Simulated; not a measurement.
## CuCl (honeycomb monolayer): G0W0 under other settings

Aim: change settings of a G0W0 run on CuCl (honeycomb monolayer) and see what moves.

Calculated with an electronic-structure code; G0W0 on PBE, plane waves, PAW.

In doubt: one-shot GW on d or f shells is unsure, so the values of those runs are not to be relied on.

### Step 1. Starting point

The cell holds 2 atoms: 1 Cu and 1 Cl. Cell: a = 3.880 Å, b = 3.880 Å, c = 23.200 Å, α = 90.0°, β = 90.0°, γ = 120.0°. Vacuum lies along c.

The structure was relaxed with PBE. The runs that relaxed it are not among those shown. The default PAW set here is soft_2. Its files were made with PBE. The Coulomb interaction is cut off across the vacuum.

### Step 2. The base run: 6×6×1 mesh, 186 empty bands, screening to 42 eV

G0W0 replaces the xc potential by the self-energy, built once from these orbitals. Only a window of levels is corrected, while the sums run over the empty bands that the input names.

Contents of input.yaml:

```yaml
crystal:
  lattice:
    - [3.8798615534, 0.0, 0.0]
    - [-1.9399307767, 3.3600586684, 0.0]
    - [0.0, 0.0, 23.2]
  atoms:
    - { symbol: Cu, position: [0.3333333333, 0.6666666667, 0.5000762377] }
    - { symbol: Cl, position: [0.6666666667, 0.3333333333, 0.4999237623] }
  periodic: [true, true, false]
kpoints:
  mp_grid: { grid: [6, 6, 1] }
hamiltonian:
  xc: pbe
scf:
  occupations: { method: fixed }
gw:
  n_empty_bands: 186
  ecut_chi: 42.0
  qp_bands: [v2, c2]
  qp_kpoints: band_edges
  screening: { model: contour_deformation }
```

The run is started by

```
dft run input.yaml --threads 8 --pin off --max-ram 13824MiB --backend cpu --events-out ev --progress --plain --runs-dir out
```

Numbers of over 12 decimals in the logs are rounded to 6 here.

What it wrote:

```text
Engine: dft, aarch64-unknown-linux-gnu
Pseudopotentials: kind: paw
Pseudopotential: Cu, paw, valence charge 19, recommended cutoff 420 eV (normal), Cu.paw
Pseudopotential: Cl, paw, valence charge 7, recommended cutoff 420 eV (normal), Cl.paw
Functional definition: PBE
  parameter kappa = 0.804
  parameter beta = 0.066725
  exchange = pbe_x(kappa = kappa, mu = beta*pi^2/3)
  correlation = pbe_c(beta = beta)
Crystal: 2 atoms, lattice volume = 302.448 Å³
Basis set: ecut = 420 eV, 5981 PW (Γ)
Bands: 17, of which v1, the nominal top of the filled ones, is band 13 counted from 1 (12 counted from 0)
Symmetry: 6 space group operations
Space group: P3m1 (ITA 156), of the structure as read, at distance tolerance 6.7e-5 Å
k-points: 7 of 36 (time reversal used)
Non-local potential: Cu, projectors of the file, l = 0: 3, l = 1: 2, l = 2: 3, l = 3: 1
Non-local potential: Cl, projectors of the file, l = 0: 2, l = 1: 2, l = 2: 2
PAW form: soft (Blöchl's): semilocal exchange-correlation on the pseudo side does not see the compensation charge
PAW one-centre angular grid: Cu, 590 points (default); XC on 64 Gauss nodes
PAW one-centre angular grid: Cl, 110 points (default); XC on 64 Gauss nodes
Initial density: superposition of atomic densities (neutral atoms: chi_scale 0, normalization atom), corrected by the library's trained network
Initial wavefunctions: pseudopotential atomic-orbital guess
Functional: x = pbe(κ = 0.804, μ = 0.219515), c = pbe(β = 0.066725)
SCF iter   1: F=—  HF=-7705.360191 eV  |F-HF|=—  |Δ(HF+E_count)|=         —  Δρ=6.53e-4  dr2=1.23e-3  ethr=1.77e-3  ⟨swp⟩=6.3  Hψ=633  notcnv=0  defer=14
preconditioner: auto → none  [insulator: Δε(μ)=1.165 eV  Ē_g=9.207 eV  n_scr=12 (ndim 8)  ℏωp=9.1 eV  f_vac=0.825  ε∞_Penn≈2.0]
SCF iter   2: F=—  HF=-7705.362785 eV  |F-HF|=—  |Δ(HF+E_count)|=   2.59e-3  Δρ=8.01e-4  dr2=9.69e-4  ethr=4.75e-6  ⟨swp⟩=3.6  Hψ=354  notcnv=0  defer=14
SCF iter   3: F=—  HF=-7705.363093 eV  |F-HF|=—  |Δ(HF+E_count)|=   3.08e-4  Δρ=4.87e-4  dr2=5.67e-4  ethr=3.73e-6  ⟨swp⟩=2.3  Hψ=221  notcnv=0  defer=14
SCF iter   4: F=—  HF=-7705.363133 eV  |F-HF|=—  |Δ(HF+E_count)|=   4.04e-5  Δρ=5.82e-5  dr2=1.14e-5  ethr=2.18e-6  ⟨swp⟩=2.9  Hψ=205  notcnv=0  defer=14
SCF iter   5: F=—  HF=-7705.363147 eV  |F-HF|=—  |Δ(HF+E_count)|=   1.37e-5  Δρ=2.88e-5  dr2=2.22e-6  ethr=4.37e-8  ⟨swp⟩=2.9  Hψ=238  notcnv=0  defer=14
SCF iter   6: F=—  HF=-7705.363151 eV  |F-HF|=—  |Δ(HF+E_count)|=   3.99e-6  Δρ=1.17e-5  dr2=2.97e-7  ethr=8.52e-9  ⟨swp⟩=2.3  Hψ=187  notcnv=0  defer=14
iter 7 met the thresholds in force, and the SCF goes on: an eigenvalue changes by 12.76 meV, over its tolerance of 10.00 meV (output.eigenvalues, Limitations)
[...]
k-point 1: bands = [... 9 lower, -6.0326, -5.9238, -5.0604, -4.7809, -2.3746, -0.4808 (-0.4814°), 0.2288, 0.8610]
  k-point 2: bands = [... 9 lower, -6.0523, -5.7424, -5.6760, -5.3847, -1.2057, -0.2730 (-0.2730°), 1.0022, 1.7043]
  k-point 6: bands = [... 9 lower, -6.1863, -5.8841, -5.8080, -5.3905, 0.0196, 0.5012, 2.3513, 2.6835]
  ° read free of the cell's end (the report's vacuum.weakly_bound_levels)
--- G₀W₀: contour deformation, 7 samples at zero and on the imaginary axis and 3 off it, 36 q-points, 186 empty bands' worth ---
  eigenvalues of the whole cell's RPA ε∞ on this k-mesh (on a slab, of 1 + 4πα/V) = 1.0922, 1.8287, 1.8287; static W/v taken at q = 0 is 0.716920
  bands read: the sum over 199 bands ends inside a degenerate multiplet in 1 slot, whose members it reads at an even weight; the widest, k=0: bands 199 to 200 (counted from 1) at 1/2 each
  gw.qp_kpoints: band_edges: 4 of 7 stored k-points solved, in 1 pass; an edge of the gap read off the rows below is read off those points alone
    valence top: of the k-points left out ik 4 came nearest to being solved in a further pass, in band 13 (counted from 1, as in the quasiparticle table): it holds the edge there only if its correction is more favourable than any solved in that band by at least 0.876 eV; those differ by 0.039 eV
    conduction bottom: of the k-points left out ik 4 came nearest to being solved in a further pass, in band 15 (counted from 1, as in the quasiparticle table): it holds the edge there only if its correction is more favourable than any solved in that band by at least 2.558 eV; those differ by 1.363 eV
  `?` marks the rows in doubt; gw_qp.tsv's column doubts and the gw_qp event give each row's grounds
    ik  band        ε_KS         Σx   Σc(E_QP)       V_xc       Z   E_QP_lin       E_QP  E_QP is
     0    12     -4.4351   -41.3376     5.5852   -33.8081  0.6789    -6.1803    -6.3794  root ?
     0    13     -4.4351   -41.3376     5.5852   -33.8081  0.6789    -6.1803    -6.3794  root ?
     0    14     -3.2724    -7.4246    -3.2836   -11.6451  0.7619    -2.1357    -2.3355  root ?
     0    15     -0.6515    -1.8660    -1.5135    -3.8862  0.8300    -0.1220    -0.1448  root
     1    12     -5.0604   -40.5331     5.7957   -32.8069  0.6626    -6.7972    -6.9909  root ?
     1    13     -4.7809   -41.2705     5.8197   -33.4944  0.6701    -6.5427    -6.7373  root ?
     1    14     -2.3746    -8.5348    -3.0625   -12.5124  0.7513    -1.2690    -1.4595  root ?
     1    15     -0.4808    -2.3564    -1.7920    -4.7396  0.8140     0.1481     0.1104  root
     3    12     -5.6611   -42.7938     6.9525   -33.9871  0.6421    -7.4882    -7.5153  root ?
     3    13     -5.5365   -42.9513     6.9124   -34.0849  0.6522    -7.4888    -7.4904  root
     3    14     -0.8081    -9.6906    -2.9446   -14.2334  0.7354     0.4926     0.7901  root ?
     3    15     -0.2807    -4.2685    -2.8785    -7.9599  0.7603     0.6428     0.5322  root ?
     6    12     -5.8080   -46.0765     7.7863   -36.4702  0.6287    -7.7024    -7.6280  root ?
     6    13     -5.3905   -43.6571     6.9106   -34.7632  0.6547    -7.3560    -7.3738  root
     6    14      0.0196    -3.8105    -3.2062    -7.8871  0.7488     1.0361     0.8901  root ?
     6    15      0.5012    -9.2349    -3.5431   -14.6473  0.6893     2.0200     2.3706  root ?
[key lines of the parts left out:]
SCF converged after 9 iterations
Free energy (F): -7705.363151 eV
Fermi energy:    -4.435073 eV
```

It took 19 s on 8 threads of Arm Neoverse V1, shared host; peak memory 2.3 GiB.

Reading the cycles: dr2 is the Hartree energy of the density residual (eV), the measure of convergence; HF is the Harris–Foulkes estimate of the energy, which meets the free energy F at convergence.

Numbers from this step:

```
bands summed                                 : 199
plane waves in the screening matrix          : 181
q-points in the mesh                         : 36
G0W0 gap on the mesh                         : 4.044 eV
k of the valence top                         : 0, 0, 0
k of the conduction bottom                   : 0, 0, 0
starting gap on the mesh                     : 1.163 eV
Z at the valence top                         : 0.6789
Z at the conduction bottom                   : 0.7619
least direct G0W0 gap on the computed points : 4.044 eV
```

The gap on the mesh goes from 1.16 eV to 4.04 eV, a correction of +2.88 eV. The program marks an edge row as in doubt. Between the two edge states, bare exchange in place of the xc potential would open the gap by 11.75 eV, and correlation takes back 8.87 eV.

### Step 3. Variant: frequency model

Changes to input.yaml since step 2:

```diff
@@ -20,2 +20,2 @@
   qp_kpoints: band_edges
-  screening: { model: contour_deformation }
+  screening: { model: godby_needs }
```

What it wrote:

```text
[...]
Crystal: 2 atoms, lattice volume = 302.448 Å³
Basis set: ecut = 420 eV, 5981 PW (Γ)
Bands: 17, of which v1, the nominal top of the filled ones, is band 13 counted from 1 (12 counted from 0)
Symmetry: 6 space group operations
[...]
k-points: 7 of 36 (time reversal used)
[...]
SCF iter   1: F=—  HF=-7705.360191 eV  |F-HF|=—  |Δ(HF+E_count)|=         —  Δρ=6.53e-4  dr2=1.23e-3  ethr=1.77e-3  ⟨swp⟩=6.3  Hψ=633  notcnv=0  defer=14
[...]
SCF iter   9: F=-7705.363151 eV  HF=-7705.363151 eV  |F-HF|=6.98e-9  |Δ(HF+E_count)|=   2.87e-8  Δρ=1.40e-6  dr2=6.26e-9  ethr=5.78e-12  ⟨swp⟩=5.0  Hψ=531  notcnv=0
SCF 1 converged in 9 iterations: F = -7705.363151 eV  dr2 = 6.26e-9
[...]
NSCF: frozen V_eff on 7 k-points
G₀W₀ screening: q 1/7
[... further progress lines ...]
SCF converged after 9 iterations
[...]
Free energy (F): -7705.363151 eV
[...]
Internal energy: -7705.363151 eV  (E = F + TS)
E sigma→0 (E₀):  -7705.363151 eV
Fermi energy:    -4.435073 eV
[...]
--- Band table (eV; the first three rows and the last of 7) ---
  k-point 0: bands = [... 9 lower, -6.0351, -6.0351, -4.4351, -4.4351, -3.2724, -0.6515 (-0.6532°), -0.1638, 0.5770]
  k-point 1: bands = [... 9 lower, -6.0326, -5.9238, -5.0604, -4.7809, -2.3746, -0.4808 (-0.4814°), 0.2288, 0.8610]
  k-point 2: bands = [... 9 lower, -6.0523, -5.7424, -5.6760, -5.3847, -1.2057, -0.2730 (-0.2730°), 1.0022, 1.7043]
  k-point 6: bands = [... 9 lower, -6.1863, -5.8841, -5.8080, -5.3905, 0.0196, 0.5012, 2.3513, 2.6835]
  ° read free of the cell's end (the report's vacuum.weakly_bound_levels)
--- G₀W₀: ω_p = 43.8840 eV, 36 q-points, 186 empty bands' worth ---
[...]
GN-PPA: 71932/1288507 pairs with Re ω̃² < 0 across q-mesh
[...]
0    12     -4.4351   -41.3376     5.6366   -33.8081  0.7704    -6.3697    -6.3280  root
     0    13     -4.4351   -41.3376     5.6366   -33.8081  0.7704    -6.3697    -6.3280  root
     0    14     -3.2724    -7.4246    -3.0675   -11.6451  0.8411    -2.1091    -2.1194  root
     0    15     -0.6515    -1.8660    -1.4644    -3.8862  0.9069    -0.0939    -0.0957  root
     1    12     -5.0604   -40.5331     5.7746   -32.8069  0.7646    -7.0589    -7.0120  root
     1    13     -4.7809   -41.2705     5.8356   -33.4944  0.7666    -6.7671    -6.7214  root
     1    14     -2.3746    -8.5348    -2.8146   -12.5124  0.8386    -1.2009    -1.2116  root
     1    15     -0.4808    -2.3564    -1.7202    -4.7396  0.8946     0.1850     0.1822  root
[...]
6    12     -5.8080   -46.0765     7.4141   -36.4702  0.7430    -8.0707    -8.0002  root
     6    13     -5.3905   -43.6571     6.7046   -34.7632  0.7572    -7.6444    -7.5798  root
     6    14      0.0196    -3.8105    -2.9898    -7.8871  0.8485     1.1166     1.1064  root
     6    15      0.5012    -9.2349    -3.6216   -14.6473  0.8191     2.3249     2.2921  root
```

It took 16 s on 8 threads; peak memory 2.3 GiB; 2.1 min of CPU time.

The G0W0 gap on the mesh is 4.209 eV.

Against the base:

```csv
setting,base,variant
frequency model,contour deformation,plasmon pole
```

```csv
quantity,variant,base
starting gap on the mesh,1.163,1.163
G0W0 gap on the mesh,4.209,4.044
least direct G0W0 gap on the computed points,4.209,4.044
Z at the valence top,0.770,0.679
Z at the conduction bottom,0.841,0.762
```

### Step 4. Results

```json
{"base": "4.04 eV, 19 s", "frequency model": "4.21 eV, 16 s"}
```

What this shows: Frequency model: the gap moves by +0.16 eV. All runs here use a coarse mesh and modest cutoffs; they test settings and are not final values. The mesh in the plane is coarse for a sheet; gap and any exciton binding can still move on denser ones. A d shell, filled or nearly so, lies near the gap. One-shot GW converges very slowly in bands there, not always from below, and on a semilocal start the gap tends to come out low; starts rich in exact exchange can overshoot instead. The program marks a band-edge row as in doubt, so the gap is less sure than its digits.

[Paths, hosts, dates, memory and timing lines, banners, echoed tables and standing remarks are left out of the program output.]

[Logs are printed without paths, hosts, clocks, repeated set-up lines and the standing remarks that a program may print on its own settings, such as how far it seeks lower states.]

[Runs of the session that timed out or met a known fault of the program may be left out.]

[Cells called generated may have been cut or substituted from an entry of the Crystallography Open Database or the Materials Project.]

[Hosts, paths, dates, database ids (printed as entryN), source tags and the programs' standing remarks are cut or masked in the printed files.]
